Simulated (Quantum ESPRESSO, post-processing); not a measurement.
# 1T-SnSSe, 2 layers, AA stacking: a series in the field along the normal, part 4 of 4

Aim: how the results for 1T-SnSSe, 2 layers, AA stacking change with the field along the normal.

Quantum ESPRESSO 7.5; plane-wave DFT, PBE, GBRV ultrasoft pseudopotentials.

So far. Step 2 (Variable-cell relaxation of the reference):  The last row is no step: it is a fresh SCF in the final cell with a new plane-wave basis, +23 meV from the row before, a sign that the cell is biased by the basis (Pulay stress). Step 5 (Bands along a path, 0 V/Å): Along this path the valence top lies at Γ and the conduction bottom at M.

**7. Self-consistent run, 0.4 V/Å**

m9.scf.in reads:

```
&control
  prefix = 'm9.scf'
  outdir = './out'
  pseudo_dir = './pseudo'
  calculation = 'scf'
  tprnfor = .true.
  tefield = .true.
  dipfield = .true.
/
&system
  ibrav = 0
  nat = 6
  ntyp = 3
  ecutwfc = 40
  ecutrho = 200
  occupations = 'smearing'
  smearing = 'fd'
  degauss = 0.002
  edir = 3
  emaxpos = 0.97
  eopreg = 0.04
  eamp = 0.00777876
  nbnd = 32
/
&electrons
  conv_thr = 1e-09
  mixing_beta = 0.4
  electron_maxstep = 120
  mixing_mode = 'plain'
  startingpot = 'file'
/
ATOMIC_SPECIES
  Se  78.9710  se_pbe_v1.uspp.F.UPF
  Sn  118.7100  sn_pbe_v1.4.uspp.F.UPF
  S   32.0600  s_pbe_v1.4.uspp.F.UPF
CELL_PARAMETERS angstrom
  3.72987848400000 0.00000000000000 0.00000000000000
  -1.86493924200000 3.23016952000000 0.00000000000000
  0.00000000000000 0.00000000000000 24.29574204000000
ATOMIC_POSITIONS crystal
  Se  0.666666666700 0.333333333300 0.314035330300
  Sn  0.000000000000 0.000000000000 0.380919735500
  S   0.333333333300 0.666666666700 0.441390352300
  Se  0.666666666700 0.333333333300 0.560058487900
  Sn  0.000000000000 0.000000000000 0.626892341000
  S   0.333333333300 0.666666666700 0.687364742000
K_POINTS automatic
  6 6 1 0 0 0
```

On the command line:

```sh
> cp -r out/m0.scf.save out/m9.scf.save
> OMP_NUM_THREADS=1 mpirun -n 4 pw.x -nk 2 -in m9.scf.in > m9.scf.out
```

What it wrote:

```text
[banner, memory and clock lines left out]
Program PWSCF v.7.5 starts
[...]
number of electrons       =        52.00
     number of Kohn-Sham states=           32
     kinetic-energy cutoff     =      40.0000  Ry
     charge density cutoff     =     200.0000  Ry
[...]
number of k points=    20  Fermi-Dirac smearing, width (Ry)=  0.0020
[...]
Dense  grid:    94239 G-vectors     FFT dimensions: (  32,  32, 216)
[...]
The initial density is read from file :
[...]
negative rho (up, down):  2.522E-04 0.000E+00
[...]
Starting wfcs are   34 randomized atomic wfcs
[...]
negative rho (up, down):  2.283E-04 0.000E+00
[...]
estimated scf accuracy    <       5.49661097 Ry
[...]
negative rho (up, down):  6.466E-05 0.000E+00
[...]
estimated scf accuracy    <    2746.95474791 Ry
[...]
negative rho (up, down):  6.695E-05 0.000E+00
[...]
estimated scf accuracy    <      22.83104511 Ry
[...]
negative rho (up, down):  6.774E-05 0.000E+00
[...]
estimated scf accuracy    <       0.44566295 Ry
[...]
negative rho (up, down):  7.717E-05 0.000E+00
[...]
estimated scf accuracy    <       0.08995720 Ry
[...]
negative rho (up, down):  9.126E-05 0.000E+00
[...]
estimated scf accuracy    <       0.03801155 Ry
[...]
negative rho (up, down):  1.044E-04 0.000E+00
[...]
estimated scf accuracy    <       0.01955189 Ry
[...]
negative rho (up, down):  1.098E-04 0.000E+00
[...]
estimated scf accuracy    <       0.01458646 Ry
[...]
negative rho (up, down):  1.129E-04 0.000E+00
[...]
estimated scf accuracy    <       0.01180647 Ry
[...]
negative rho (up, down):  1.232E-04 0.000E+00
[...]
estimated scf accuracy    <       0.00904890 Ry
[...]
negative rho (up, down):  1.477E-04 0.000E+00
[...]
estimated scf accuracy    <       0.00346289 Ry
[...]
negative rho (up, down):  1.566E-04 0.000E+00
[...]
estimated scf accuracy    <       0.00035908 Ry
[...]
negative rho (up, down):  4.041E-04 0.000E+00
[...]
estimated scf accuracy    <       0.00010196 Ry
[...]
negative rho (up, down):  2.243E-04 0.000E+00
[...]
estimated scf accuracy    <       0.00001966 Ry
[...]
negative rho (up, down):  2.290E-04 0.000E+00
[...]
estimated scf accuracy    <       0.00000068 Ry
[...]
negative rho (up, down):  2.497E-04 0.000E+00
[...]
estimated scf accuracy    <       0.00000030 Ry
[...]
negative rho (up, down):  2.457E-04 0.000E+00
[...]
estimated scf accuracy    <       0.00000004 Ry
[...]
negative rho (up, down):  2.470E-04 0.000E+00
[...]
estimated scf accuracy    <          7.9E-09 Ry
[...]
negative rho (up, down):  2.468E-04 0.000E+00
[...]
Computed dipole along edir(3) :
        Dipole                0.4547 Ry au,          1.1558 Debye
        Dipole field          0.0029 Ry au,
        E field amplitude [Ha a.u.]:  7.7788E-03
        Potential amp.        0.4307 Ry
        Total length         44.0758 bohr
[...]
the Fermi energy is     0.7350 ev
!    total energy              =    -454.02465604 Ry
     estimated scf accuracy    <          8.4E-10 Ry
     smearing contrib. (-TS)   =      -0.00000050 Ry
     internal energy E=F+TS    =    -454.02465554 Ry
[...]
one-electron contribution =   -1948.54750425 Ry
     hartree contribution      =     992.03269867 Ry
     xc contribution           =    -162.43743162 Ry
     ewald contribution        =     664.93334075 Ry
     electric field correction =      -0.00575909 Ry
     convergence has been achieved in  19 iterations
     negative rho (up, down):  2.468E-04 0.000E+00
[...]
Total force =     0.009654     Total SCF correction =     0.000126
[...]
```

Wall time 84 s (4 MPI ranks of Arm Neoverse V1, shared host); peak memory 0.64 GiB.

This step gave:

```
free energy                          : -6177.3201 eV
Fermi energy                         : 0.735 eV
dipole along the normal              : 0.2406 e·Å
valence top, on the run's zero       : 0.4795 eV
conduction bottom, on the run's zero : 0.9953 eV
gap by band count                    : 0.5159 eV
```

**8. SCF with pw.x, -0.4 V/Å**

m10.scf.in is the input of step 7 with these lines changed:

```diff
@@ -1,3 +1,3 @@
 &control
-  prefix = 'm9.scf'
+  prefix = 'm10.scf'
   outdir = './out'
@@ -21,3 +21,3 @@
   eopreg = 0.04
-  eamp = 0.00777876
+  eamp = -0.00777876
   nbnd = 32
```

On the command line:

```sh
> cp -r out/m0.scf.save out/m10.scf.save
> OMP_NUM_THREADS=1 mpirun -n 4 pw.x -nk 2 -in m10.scf.in > m10.scf.out
```

What it wrote:

```text
[banner, memory and clock lines left out]
Program PWSCF v.7.5 starts
[...]
number of electrons       =        52.00
     number of Kohn-Sham states=           32
     kinetic-energy cutoff     =      40.0000  Ry
     charge density cutoff     =     200.0000  Ry
[...]
number of k points=    20  Fermi-Dirac smearing, width (Ry)=  0.0020
[...]
Dense  grid:    94239 G-vectors     FFT dimensions: (  32,  32, 216)
[...]
The initial density is read from file :
[...]
negative rho (up, down):  2.522E-04 0.000E+00
[...]
Starting wfcs are   34 randomized atomic wfcs
[...]
negative rho (up, down):  2.333E-04 0.000E+00
[...]
estimated scf accuracy    <       5.05707187 Ry
[...]
negative rho (up, down):  7.921E-05 0.000E+00
[...]
estimated scf accuracy    <    2997.41415587 Ry
[...]
negative rho (up, down):  7.740E-05 0.000E+00
[...]
estimated scf accuracy    <      21.30733024 Ry
[...]
negative rho (up, down):  7.283E-05 0.000E+00
[...]
estimated scf accuracy    <       0.32501014 Ry
[...]
negative rho (up, down):  7.230E-05 0.000E+00
[...]
estimated scf accuracy    <       0.07219583 Ry
[...]
negative rho (up, down):  7.755E-05 0.000E+00
[...]
estimated scf accuracy    <       0.03350901 Ry
[...]
negative rho (up, down):  8.396E-05 0.000E+00
[...]
estimated scf accuracy    <       0.01882550 Ry
[...]
negative rho (up, down):  8.733E-05 0.000E+00
[...]
estimated scf accuracy    <       0.01435081 Ry
[...]
negative rho (up, down):  8.782E-05 0.000E+00
[...]
estimated scf accuracy    <       0.01189429 Ry
[...]
negative rho (up, down):  9.250E-05 0.000E+00
[...]
estimated scf accuracy    <       0.00933166 Ry
[...]
negative rho (up, down):  1.386E-04 0.000E+00
[...]
estimated scf accuracy    <       0.00455918 Ry
[...]
negative rho (up, down):  3.562E-04 0.000E+00
[...]
estimated scf accuracy    <       0.00043186 Ry
[...]
negative rho (up, down):  5.701E-04 0.000E+00
[...]
estimated scf accuracy    <       0.00011420 Ry
[...]
negative rho (up, down):  2.500E-04 0.000E+00
[...]
estimated scf accuracy    <       0.00003477 Ry
[...]
negative rho (up, down):  2.431E-04 0.000E+00
[...]
estimated scf accuracy    <       0.00000076 Ry
[...]
negative rho (up, down):  2.540E-04 0.000E+00
[...]
estimated scf accuracy    <       0.00000073 Ry
[...]
negative rho (up, down):  2.554E-04 0.000E+00
[...]
estimated scf accuracy    <       0.00000002 Ry
[...]
negative rho (up, down):  2.527E-04 0.000E+00
[...]
estimated scf accuracy    <          3.4E-09 Ry
[...]
negative rho (up, down):  2.529E-04 0.000E+00
[...]
Computed dipole along edir(3) :
        Dipole               -0.5884 Ry au,         -1.4957 Debye
        Dipole field         -0.0037 Ry au,
        E field amplitude [Ha a.u.]: -7.7788E-03
        Potential amp.       -0.3557 Ry
        Total length         44.0758 bohr
[...]
the Fermi energy is     0.6595 ev
!    total energy              =    -454.02676229 Ry
     estimated scf accuracy    <          6.3E-10 Ry
     smearing contrib. (-TS)   =      -0.00000001 Ry
     internal energy E=F+TS    =    -454.02676228 Ry
[...]
one-electron contribution =   -1948.74563351 Ry
     hartree contribution      =     992.23198839 Ry
     xc contribution           =    -162.43950600 Ry
     ewald contribution        =     664.93334075 Ry
     electric field correction =      -0.00695191 Ry
     convergence has been achieved in  19 iterations
     negative rho (up, down):  2.529E-04 0.000E+00
[...]
Total force =     0.009432     Total SCF correction =     0.000096
[...]
```

Elapsed: 88 s, on 4 MPI ranks; peak memory 0.63 GiB; 5.8 min of CPU time.

Read from the output:

* free energy: -6177.3488 eV
* Fermi energy: 0.6595 eV
* dipole along the normal: -0.3114 e·Å
* valence top, on the run's zero: 0.2835 eV
* conduction bottom, on the run's zero: 1.043 eV
* gap by band count: 0.7598 eV

**9. The series side by side**

The series in one table, energies over the lowest:

| the field along the normal | dipole (e Å) | gap along the path (eV) | upper vacuum line at the top atoms, over the zero (eV) | lower vacuum line at the bottom atoms, over the zero (eV) | energy (eV) |
| --- | --- | --- | --- | --- | --- |
| -0.4 V/Å | -0.3114 | 0.7595 | 6.527 | 5.478 | 0.0000 |
| -0.3 V/Å | -0.2426 | 0.8008 | 6.503 | 5.581 | 0.0277 |
| -0.2 V/Å | -0.1738 | 0.8071 | 6.455 | 5.66 | 0.0485 |
| -0.1 V/Å | -0.1049 | 0.7731 | 6.377 | 5.708 | 0.0625 |
| -0.05 V/Å | -0.07045 | 0.7513 | 6.335 | 5.73 | 0.0668 |
| 0 V/Å | -0.03602 | 0.7272 | 6.293 | 5.752 | 0.0695 |
| 0.05 V/Å | -0.001561 | 0.7021 | 6.251 | 5.774 | 0.0704 |
| 0.1 V/Å | 0.033 | 0.6767 | 6.208 | 5.797 | 0.0697 |
| 0.2 V/Å | 0.102 | 0.6229 | 6.125 | 5.843 | 0.0629 |
| 0.3 V/Å | 0.1711 | 0.569 | 6.042 | 5.892 | 0.0492 |
| 0.4 V/Å | 0.2406 | 0.516 | 5.959 | 5.945 | 0.0287 |

**10. By hand**

4πα/A = 180.95 × 0.6895 e Å²/V / 12.048 Å² = 10.36 Å.

In linear response the energy changes by −(p₀ + p)E/2: at 0.2 V/Å, −(-0.0360 + 0.1020) × 0.2/2 = -0.0066 eV; the runs give -0.0066 eV.

**11. Results**

```yaml
4pi_alpha_a_from_the_weak_fields: 10.36 Å
gap_along_the_path_at_minus_0p4_v_a_and_at_0p4_v_a: 0.76, 0.52 eV
upper_vacuum_line_at_the_top_atoms_over_the_zero_at_minus_0p4_v_a_and_at_0p4_v_a: 6.53, 5.96 eV
lower_vacuum_line_at_the_bottom_atoms_over_the_zero_at_minus_0p4_v_a_and_at_0p4_v_a: 5.48, 5.94 eV
```

In words: The series holds 11 members; 4πα/A from the weak fields: 10.36 Å (PBE, GBRV ultrasoft). The strongest fields leave the weak-field line by 0.3 % of the induced dipole. From -0.4 V/Å to 0.4 V/Å the gap along the path goes from 0.76 to 0.52 eV by way of 0.81 at -0.2 V/Å. From -0.4 V/Å to 0.4 V/Å the upper vacuum line at the top atoms, over the zero falls from 6.53 to 5.96 eV. From -0.4 V/Å to 0.4 V/Å the lower vacuum line at the bottom atoms, over the zero rises from 5.48 to 5.94 eV. Ions are held; semilocal gaps are too small; in strong fields empty levels can belong to the vacuum; one stacking.

[Logs are printed without paths, hosts, clocks, repeated set-up lines and the standing remarks that a program may print on its own settings, such as how far it seeks lower states.]

[Hosts, paths, dates, database ids (printed as entryN), source tags and the programs' standing remarks are cut or masked in the printed files.]

[Maps of the electrostatic potential energy from the unnamed code leave out the sawtooth potential of an applied field or a dipole correction, so their vacuum need not be flat; planar profiles and work functions include it.]
